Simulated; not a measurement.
# 1T-NiSe2 bilayer (AA) in a perpendicular field, part 2 of 4

What dipole does a perpendicular field induce in the 1T-NiSe2 bilayer (AA)? A positive field points along +c.

Plane-wave DFT, r2SCAN-D4, built-in PAW (the session's first sound run).

So far. Step 2 (Relaxing the slab): The lattice constant a goes from 3.550 to 3.515 Å.

## (3) Atoms held, field 0

A sawtooth potential applies the field, turning back in the middle of the vacuum. With the dipole correction the typed value is the field outside the slab. The induced dipole is small, so the SCF threshold is tight.

The cell differs from the one that the last finished run ended in (c 46.183 → 25.499 Å).

Contents of input.yaml:

```yaml
crystal:
  lattice:
    - [3.5148350904, 0.0, 0.0]
    - [-1.7574175452, 3.0439364784, 0.0]
    - [0.0, 0.0, 25.4989498154]
  atoms:
    - { symbol: Se, position: [0.6666666667, 0.3333333333, 0.3529557125] }
    - { symbol: Ni, position: [0.0, 0.0, 0.4021234699] }
    - { symbol: Se, position: [0.3333333333, 0.6666666667, 0.4499211528] }
    - { symbol: Se, position: [0.6666666667, 0.3333333333, 0.5500788472] }
    - { symbol: Ni, position: [0.0, 0.0, 0.5978765301] }
    - { symbol: Se, position: [0.3333333333, 0.6666666667, 0.6470442875] }
kpoints:
  mp_grid: { grid: [18, 18, 1] }
  band_path:
    path: [[0, 0, 0], [0.5, 0, 0], [0.33333333, 0.33333333, 0], [0, 0, 0]]
    npoints: 16
hamiltonian:
  xc: r2scan
  dispersion: d4
scf:
  occupations: { method: fermi_dirac, width: 0.05 }
  convergence: { dr2_threshold: 1.0e-10 }
efield:
  axis: 3
  dipole_correction: true
  ramp_position: 0.97
  ramp_width: 0.06
  amplitude: 0
output:
  dos: { projected: true, e_range: [-6, 5] }
  bader: true
  write_potential: true
  write_density: true
  volumetric_format: npy
  elf: true
```

On the command line:

```console
$ dft run input.yaml --threads 4 --pin off --max-ram 12288MiB --backend cpu --events-out ev --progress --plain --runs-dir out
```

Numbers of over 12 decimals in the logs are rounded to 6 here.

The log of the run:

```text
[...]
Crystal: 6 atoms, lattice volume = 272.812 Å³
Basis set: ecut = 500 eV, 6933 PW (Γ), exchange–correlation on 108×108×768 points (64 copies of the dense FFT grid, shifted against one another)
Bands: 60, of which v1, the nominal top of the filled ones, is band 50 counted from 1 (49 counted from 0)
Symmetry: 6 space group operations
k-points: 37 of 324 (time reversal used)
[...]
SCF iter   1: F=—  HF=-33605.441598 eV  |F-HF|=—  |Δ(HF+E_count)|=         —  Δρ=4.93e-3  dr2=6.91e-2  dr2_τ=7.77e-2  ethr=1.77e-3  p=0.000 e·Å  D=1.15e-13 V/Å  ΔV_dip=-0.00 eV  dr2_dipole=4.79e-8  V_vac-E_F(+/−)=5.24/5.24 eV  ⟨swp⟩=9.4  Hψ=9649  notcnv=0  defer=23
efield: sawtooth ramp at fractional position 0.9700 (set: `efield.ramp_position`, or a place that a band, a saddle search or an elastic batch's reference lends), width 0.0600; the density the first Hamiltonian is built on has a dipole p = 0.000 e·Å; the dipole correction subtracts the counter field D = 1.15e-13 V/Å, which shifts the + side's vacuum level by -0.00 eV against the − side's; the planar-averaged density in the ramp window peaks in size at 9.4e-6 e/Å³
[...]
SCF iter   2: F=—  HF=-33605.631922 eV  |F-HF|=—  |Δ(HF+E_count)|=   1.90e-1  Δρ=6.26e-3  dr2=1.04e-1  dr2_τ=1.14e-3  ethr=6.91e-5  p=0.000 e·Å  D=2.79e-6 V/Å  ΔV_dip=-0.00 eV  dr2_dipole=5.53e-8  V_vac-E_F(+/−)=5.19/5.19 eV  ⟨swp⟩=3.2  Hψ=5068  notcnv=0  defer=69
[...]
SCF iter  14: F=-33605.622320 eV  HF=-33605.622320 eV  |F-HF|=5.82e-11  |Δ(HF+E_count)|=  3.27e-10  Δρ=5.37e-8  dr2=2.40e-11  dr2_τ=5.28e-14  ethr=1.00e-12  p=0.000 e·Å  D=6.14e-8 V/Å  ΔV_dip=-0.00 eV  dr2_dipole=4.88e-12  V_vac-E_F(+/−)=5.14/5.14 eV  ⟨swp⟩=3.6  Hψ=5251  notcnv=0
SCF 1 converged in 14 iterations: F = -33605.622320 eV  dr2 = 2.40e-11
[...]
NSCF: frozen V_eff on 49 k-points
efield: sawtooth ramp at fractional position 0.9700 (kept from the solve that this one continues, or follows in the run), width 0.0600; the density the first Hamiltonian is built on has a dipole p = 0.000 e·Å; the dipole correction subtracts the counter field D = 6.14e-8 V/Å, which shifts the + side's vacuum level by -0.00 eV against the − side's; the planar-averaged density in the ramp window peaks in size at 2.3e-6 e/Å³
[...]
SCF converged after 14 iterations
[...]
Free energy (F): -33605.622320 eV
[...]
Internal energy: -33605.601179 eV  (E = F + TS)
E sigma→0 (E₀):  -33605.611749 eV
Entropy (-TS):   -0.021140 eV (-3.523 meV/atom)
Fermi energy:    1.537599 eV
Dipole field:    D = -0.000002 V/Å  (p = -0.000004 e·Å, saw-weighted, corrected)
Work function:   Φ+ = 5.1449 eV   Φ− = 5.1448 eV
Levels:          The Fermi level and band energies are counted from a zero that moves with the ramp; work functions are not
[...]
--- Band table (eV; the first three rows and the last of 37) ---
  k-point 0: bands = [... 46 lower, 1.1555, 1.3879, 1.3879, 1.9561, 2.9067, 2.9067, 3.1677, 3.1677, ... 6 higher]
  k-point 1: bands = [... 46 lower, 1.0909, 1.1819, 1.3375, 2.0468, 2.7227, 2.8820, 2.9969, 3.1608, ... 6 higher]
  k-point 2: bands = [... 46 lower, 0.7542, 0.9111, 1.1839, 1.9209, 2.4778, 2.5920, 2.8221, 3.1461, ... 6 higher]
  k-point 36: bands = [... 46 lower, -0.6175, -0.6175, -0.3991, -0.3991, 1.6075, 1.6075, 2.6443, 2.6443, ... 6 higher]
--- Bader charges: 6 sites ---
  site symbol  charge [e]  shift [e]
     0     Se     -0.2678     0.0013
     1     Ni      0.4994     0.0024
     2     Se     -0.2317     0.0011
     3     Se     -0.2317     0.0011
     4     Ni      0.4995     0.0024
     5     Se     -0.2678     0.0013
  estimated error of the sums over rays = 4.1e-4 e
```

The job ended after 92 s (4 threads of Arm Neoverse V1, shared host; peak memory 1.6 GiB; 6 min of CPU time).

The column dr2 measures how far the density is from self-consistency, as an energy; F and HF (Harris–Foulkes) agree once it is small.

This step gave:

```yaml
energy_at_zero_smearing: -33605.6117 eV
work_function_upper_face: 5.145 eV
dipole_along_the_normal: -3.74e-6 e·Å
```

Running mean over a fixed 2.5 Å (it still follows the layers) of the planar mean; the ramp of the sawtooth is left out. Electron's electrostatic potential energy less the Fermi level against z:

```csv
z (Å),electron's electrostatic potential energy less the Fermi level (eV)
3.5,5.14
4.0,5.14
4.5,5.14
5.0,5.14
5.5,5.14
6.0,5.11
6.5,4.98
7.0,4.40
7.5,2.92
8.0,1.09
8.5,-1.14
9.0,-3.92
9.5,-6.31
10.0,-7.16
10.5,-7.20
11.0,-6.45
11.5,-4.22
12.0,-1.95
12.5,-1.13
13.0,-1.13
13.5,-1.96
14.0,-4.23
14.5,-6.45
15.0,-7.20
15.5,-7.16
16.0,-6.31
16.5,-3.91
17.0,-1.13
17.5,1.10
18.0,2.92
18.5,4.40
19.0,4.98
19.5,5.11
20.0,5.14
20.5,5.14
21.0,5.14
21.5,5.14
22.0,5.14
```

The density of states has structure finer than the step of the table below, so its rows give means over 0.25 eV, whole bins alone (the curve runs from -6 to 1.99 eV). Peaks (eV: height): -4.480: 14.5, -4.290: 11.7, -3.740: 15.8, -2.880: 12.4, -2.550: 38.4, 0.890: 11.9, 1.090: 11.7.

The density of states by energy, zero at the Fermi level; means over each step:

```
energy (eV)  density of states (states/eV a cell)
      -5.75                                  4.34
      -5.50                                  3.04
      -5.25                                  3.06
      -5.00                                  6.60
      -4.75                                  3.63
      -4.50                                  5.34
      -4.25                                  9.91
      -4.00                                  5.95
      -3.75                                  7.43
      -3.50                                  6.01
      -3.25                                  7.40
      -3.00                                  7.41
      -2.75                                  6.56
      -2.50                                  15.6
      -2.25                                  8.98
      -2.00                                  7.59
      -1.75                                  5.08
      -1.50                                  5.67
      -1.25                                  3.83
      -1.00                                  3.02
      -0.75                                  2.21
      -0.50                                  1.85
      -0.25                                  1.08
       0.00                                  2.28
       0.25                                  4.24
       0.50                                  4.24
       0.75                                  2.87
       1.00                                  8.95
       1.25                                  6.59
       1.50                                  4.48
       1.75                                0.0311
```

Projected DOS per atom over height of the atomic layer and energy from the Fermi level. Layers: Se Ni Se Se Ni Se from below.

Ten even steps from '0' (0.00 states/eV) to '9' (5.46 states/eV), each cell a mean:
```
000000
111111
212212
111111
111111
000000
000000
000000
101101
111111
121121
151151
090090
130031
141141
131131
131131
142241
111111
111111
101101
001100
```
Columns: height of the atomic layer (Å) from 9 to 16.5 (not evenly spaced); rows upwards: energy from the Fermi level (eV) from -5.96 to 1.96.

Electronic bands along the path, in eV, zero at the Fermi level:

```
  point  band 47  band 48  band 49  band 50  band 51  band 52  band 53  band 54
      Γ    -0.38    -0.15    -0.15     0.42     1.37     1.37     1.63     1.63
halfway    -1.37    -1.33    -1.10    -0.46    -0.07     1.08     1.13     1.59
      M    -2.54    -2.36    -2.34    -1.55     0.61     1.03     1.10     1.60
halfway    -2.36    -2.13    -1.98    -1.66     0.38     0.50     0.88     1.34
      K    -2.16    -2.16    -1.94    -1.94     0.07     0.07     1.11     1.11
halfway    -1.66    -1.62    -1.14    -0.56     0.44     0.59     0.70     1.44
      Γ    -0.38    -0.15    -0.15     0.42     1.37     1.37     1.63     1.63
```

Electrostatic potential energy in the ca plane at fractional y = 0.000, with atoms of Ni within 0.2 Å of it. With pseudopotentials it is smooth inside the atoms' cores, unlike the true potential.

Values in eV, 5 rows by 16 columns, each cell a mean:
```
  7   7   7   7   7   7   6   2 -36 -18   5   5   2 -35 -18   5
  7   7   7   7   7   7   5   0  -1  -1   2   4   0  -1   0   2
  7   7   7   7   7   7   4  -4   2  -1  -1   3  -4   2  -1  -1
  7   7   7   7   7   7   5   2  -7  -3   3   5   1  -7  -3   3
  7   7   7   7   7   7   6   2 -43 -24   5   6   2 -43 -24   5
```
Columns run along c (16.0 Å, from fractional 0.06 to 0.69 of the cell; values clipped at the 3rd and 97th percentile), rows up along a (3.5 Å). Atoms in or near the plane, at fractional coordinates: Ni at (0.40, 0.00), Ni at (0.60, 0.00).

ELF in the ca plane at fractional y = 0.000, with atoms of Ni within 0.2 Å of it. It is the smooth field of the valence electrons, not physical close to the nuclei.

Values, 5 rows by 16 columns, each cell a mean:
```
0.00 0.00 0.00 0.00 0.00 0.01 0.07 0.21 0.33 0.24 0.15 0.05 0.21 0.33 0.24 0.17
0.00 0.00 0.00 0.00 0.00 0.08 0.44 0.60 0.28 0.45 0.49 0.21 0.59 0.29 0.44 0.58
0.00 0.00 0.00 0.00 0.01 0.16 0.62 0.69 0.35 0.54 0.61 0.30 0.68 0.36 0.53 0.70
0.00 0.00 0.00 0.00 0.00 0.05 0.31 0.50 0.24 0.36 0.40 0.15 0.49 0.25 0.35 0.47
0.00 0.00 0.00 0.00 0.00 0.00 0.04 0.16 0.42 0.27 0.11 0.03 0.16 0.41 0.27 0.11
```
Columns run along c (16.0 Å, from fractional 0.06 to 0.69 of the cell), rows up along a (3.5 Å). Atoms in or near the plane, at fractional coordinates: Ni at (0.40, 0.00), Ni at (0.60, 0.00).

Valence density in the ca plane at fractional y = 0.000, with atoms of Ni within 0.2 Å of it. It is the smooth field of the valence electrons, not physical close to the nuclei.

Ten steps, logarithmic in the rise over the least value, from '0' (0 e/Å³) to '9' (41 e/Å³), each cell a mean:
```
00000000000000000000014886200000000258851000
00000000000000000000012342100000000124321000
00000000000000000000111111110000001111111100
00000000000000000001111001111000011110011110
00000000000000000001111001111000011110011110
00000000000000000001111111111000011111111110
00000000000000000000011221110000001112211100
00000000000000000000013664100000000136631000
00000000000000000000015997200000000269962000
```
Columns run along c (16.0 Å, from fractional 0.06 to 0.69 of the cell), rows up along a (3.5 Å). Atoms in or near the plane, at fractional coordinates: Ni at (0.40, 0.00), Ni at (0.60, 0.00).

The work function of the upper face is 5.14 eV.

## (4) Atoms held, field 0.05 V/Å

Edit input.yaml of step 3 so:

```diff
@@ -28,6 +28,4 @@
   ramp_width: 0.06
-  amplitude: 0
+  amplitude: 0.05
 output:
-  dos: { projected: true, e_range: [-6, 5] }
-  bader: true
   write_potential: true
@@ -35,2 +33 @@
   volumetric_format: npy
-  elf: true
```

The log of the run:

```text
[...]
Crystal: 6 atoms, lattice volume = 272.812 Å³
Basis set: ecut = 500 eV, 6933 PW (Γ), exchange–correlation on 108×108×768 points (64 copies of the dense FFT grid, shifted against one another)
Bands: 60, of which v1, the nominal top of the filled ones, is band 50 counted from 1 (49 counted from 0)
Symmetry: 6 space group operations
k-points: 37 of 324 (time reversal used)
[...]
k-point 0: bands = [... 46 lower, 1.1554, 1.3878, 1.3878, 1.9560, 2.9066, 2.9066, 3.1676, 3.1676, ... 6 higher]
  k-point 1: bands = [... 46 lower, 1.0907, 1.1818, 1.3374, 2.0467, 2.7226, 2.8819, 2.9969, 3.1607, ... 6 higher]
  k-point 2: bands = [... 46 lower, 0.7542, 0.9110, 1.1838, 1.9208, 2.4777, 2.5919, 2.8220, 3.1460, ... 6 higher]
  k-point 36: bands = [... 46 lower, -0.6177, -0.6175, -0.4006, -0.3978, 1.6065, 1.6083, 2.6433, 2.6451, ... 6 higher]
[key lines of the parts left out:]
SCF converged after 17 iterations
Free energy (F): -33605.623043 eV
Fermi energy:    1.537485 eV
Dipole field:    D = 0.019208 V/Å  (p = 0.028959 e·Å, saw-weighted, corrected)
```

The job ended after 84 s (4 threads; peak memory 1.6 GiB; 5.5 min of CPU time).

The dipole is 0.0290 e·Å.

## (5) Single point, field -0.05 V/Å

Edit input.yaml of step 4 so:

```diff
@@ -28,3 +28,3 @@
   ramp_width: 0.06
-  amplitude: 0.05
+  amplitude: -0.05
 output:
```

The log of the run:

```text
[...]
Crystal: 6 atoms, lattice volume = 272.812 Å³
Basis set: ecut = 500 eV, 6933 PW (Γ), exchange–correlation on 108×108×768 points (64 copies of the dense FFT grid, shifted against one another)
Bands: 60, of which v1, the nominal top of the filled ones, is band 50 counted from 1 (49 counted from 0)
Symmetry: 6 space group operations
k-points: 37 of 324 (time reversal used)
[...]
k-point 0: bands = [... 46 lower, 1.1554, 1.3878, 1.3878, 1.9560, 2.9066, 2.9066, 3.1676, 3.1676, ... 6 higher]
  k-point 1: bands = [... 46 lower, 1.0907, 1.1818, 1.3374, 2.0467, 2.7226, 2.8819, 2.9969, 3.1607, ... 6 higher]
  k-point 2: bands = [... 46 lower, 0.7542, 0.9110, 1.1838, 1.9208, 2.4777, 2.5919, 2.8220, 3.1460, ... 6 higher]
  k-point 36: bands = [... 46 lower, -0.6177, -0.6175, -0.4006, -0.3978, 1.6065, 1.6083, 2.6433, 2.6451, ... 6 higher]
[key lines of the parts left out:]
SCF converged after 17 iterations
Free energy (F): -33605.623043 eV
Fermi energy:    1.537485 eV
Dipole field:    D = -0.019208 V/Å  (p = -0.028960 e·Å, saw-weighted, corrected)
```

It took 86 s on 4 threads; peak memory 1.6 GiB; 5.6 min of CPU time.

The dipole is -0.0290 e·Å.

## (6) Single point, field 0.1 V/Å

Edit input.yaml of step 5 so:

```diff
@@ -26,5 +26,5 @@
   dipole_correction: true
-  ramp_position: 0.97
-  ramp_width: 0.06
-  amplitude: -0.05
+  ramp_position: 0.9569
+  ramp_width: 0.0863
+  amplitude: 0.1
 output:
```

The log of the run:

```text
[...]
Crystal: 6 atoms, lattice volume = 272.812 Å³
Basis set: ecut = 500 eV, 6933 PW (Γ), exchange–correlation on 108×108×768 points (64 copies of the dense FFT grid, shifted against one another)
Bands: 60, of which v1, the nominal top of the filled ones, is band 50 counted from 1 (49 counted from 0)
Symmetry: 6 space group operations
k-points: 37 of 324 (time reversal used)
[...]
k-point 0: bands = [... 46 lower, 1.1549, 1.3875, 1.3875, 1.9556, 2.9061, 2.9061, 3.1673, 3.1673, ... 6 higher]
  k-point 1: bands = [... 46 lower, 1.0903, 1.1814, 1.3371, 2.0463, 2.7221, 2.8815, 2.9965, 3.1604, ... 6 higher]
  k-point 2: bands = [... 46 lower, 0.7540, 0.9106, 1.1834, 1.9204, 2.4772, 2.5916, 2.8215, 3.1457, ... 6 higher]
  k-point 36: bands = [... 46 lower, -0.6182, -0.6179, -0.4022, -0.3968, 1.6051, 1.6088, 2.6420, 2.6456, ... 6 higher]
[key lines of the parts left out:]
SCF converged after 16 iterations
Free energy (F): -33605.625215 eV
Fermi energy:    1.537066 eV
Dipole field:    D = 0.038415 V/Å  (p = 0.057917 e·Å, saw-weighted, corrected)
```

Elapsed: 83 s, on 4 threads; peak memory 1.6 GiB; 5.4 min of CPU time.

The dipole is 0.0579 e·Å.

## (7) Atoms held, field 0.2 V/Å

Edit input.yaml of step 6 so:

```diff
@@ -28,3 +28,3 @@
   ramp_width: 0.0863
-  amplitude: 0.1
+  amplitude: 0.2
 output:
```

The log of the run:

```text
[...]
Crystal: 6 atoms, lattice volume = 272.812 Å³
Basis set: ecut = 500 eV, 6933 PW (Γ), exchange–correlation on 108×108×768 points (64 copies of the dense FFT grid, shifted against one another)
Bands: 60, of which v1, the nominal top of the filled ones, is band 50 counted from 1 (49 counted from 0)
Symmetry: 6 space group operations
k-points: 37 of 324 (time reversal used)
[...]
k-point 0: bands = [... 46 lower, 1.1532, 1.3863, 1.3863, 1.9541, 2.9045, 2.9045, 3.1662, 3.1662, ... 6 higher]
  k-point 1: bands = [... 46 lower, 1.0886, 1.1804, 1.3359, 2.0448, 2.7206, 2.8799, 2.9954, 3.1592, ... 6 higher]
  k-point 2: bands = [... 46 lower, 0.7535, 0.9090, 1.1823, 1.9189, 2.4755, 2.5905, 2.8199, 3.1445, ... 6 higher]
  k-point 36: bands = [... 46 lower, -0.6198, -0.6194, -0.4060, -0.3952, 1.6018, 1.6092, 2.6390, 2.6461, ... 6 higher]
[key lines of the parts left out:]
SCF converged after 16 iterations
Free energy (F): -33605.633904 eV
Fermi energy:    1.535626 eV
Dipole field:    D = 0.076837 V/Å  (p = 0.115843 e·Å, saw-weighted, corrected)
```

The job ended after 87 s (4 threads; peak memory 1.6 GiB; 5.7 min of CPU time).

The dipole is 0.116 e·Å.

## (8) Atoms held, field 0.3 V/Å

Edit input.yaml of step 7 so:

```diff
@@ -26,6 +26,8 @@
   dipole_correction: true
-  ramp_position: 0.9569
-  ramp_width: 0.0863
-  amplitude: 0.2
+  ramp_position: 0.954
+  ramp_width: 0.0919
+  amplitude: 0.3
 output:
+  dos: { projected: true, e_range: [-6, 5] }
+  bader: true
   write_potential: true
@@ -33 +35,2 @@
   volumetric_format: npy
+  elf: true
```

The log of the run:

```text
[...]
Crystal: 6 atoms, lattice volume = 272.812 Å³
Basis set: ecut = 500 eV, 6933 PW (Γ), exchange–correlation on 108×108×768 points (64 copies of the dense FFT grid, shifted against one another)
Bands: 60, of which v1, the nominal top of the filled ones, is band 50 counted from 1 (49 counted from 0)
Symmetry: 6 space group operations
k-points: 37 of 324 (time reversal used)
[...]
k-point 36: bands = [... 46 lower, -0.6220, -0.6214, -0.4101, -0.3938, 1.5980, 1.6092, 2.6356, 2.6463, ... 6 higher]
--- Bader charges: 6 sites ---
  site symbol  charge [e]  shift [e]
     0     Se     -0.2869     0.0013
     1     Ni      0.5004     0.0024
     2     Se     -0.2304     0.0011
     3     Se     -0.2329     0.0011
     4     Ni      0.4984     0.0024
     5     Se     -0.2486     0.0013
  estimated error of the sums over rays = 3.8e-4 e
[key lines of the parts left out:]
SCF converged after 17 iterations
Free energy (F): -33605.648386 eV
Fermi energy:    1.533732 eV
Dipole field:    D = 0.115281 V/Å  (p = 0.173804 e·Å, saw-weighted, corrected)
```

Elapsed: 1.7 min, on 4 threads; peak memory 1.6 GiB.

The dipole is 0.174 e·Å.

(Part 2 of 4 ends here.)

[Logs are printed without paths, hosts, clocks, repeated set-up lines and the standing remarks that a program may print on its own settings, such as how far it seeks lower states.]

[Hosts, paths, dates, database ids (printed as entryN), source tags and the programs' standing remarks are cut or masked in the printed files.]

[Maps of the electrostatic potential energy from the program leave out the sawtooth potential of an applied field or a dipole correction, so their vacuum need not be flat; planar profiles and work functions include it.]

[The density of states shown here was stored with 400 of the rows of the run's finer table, so its peaks can read low, often by over a quarter, or be missed, and its means over a window can be off by a tenth or more.]
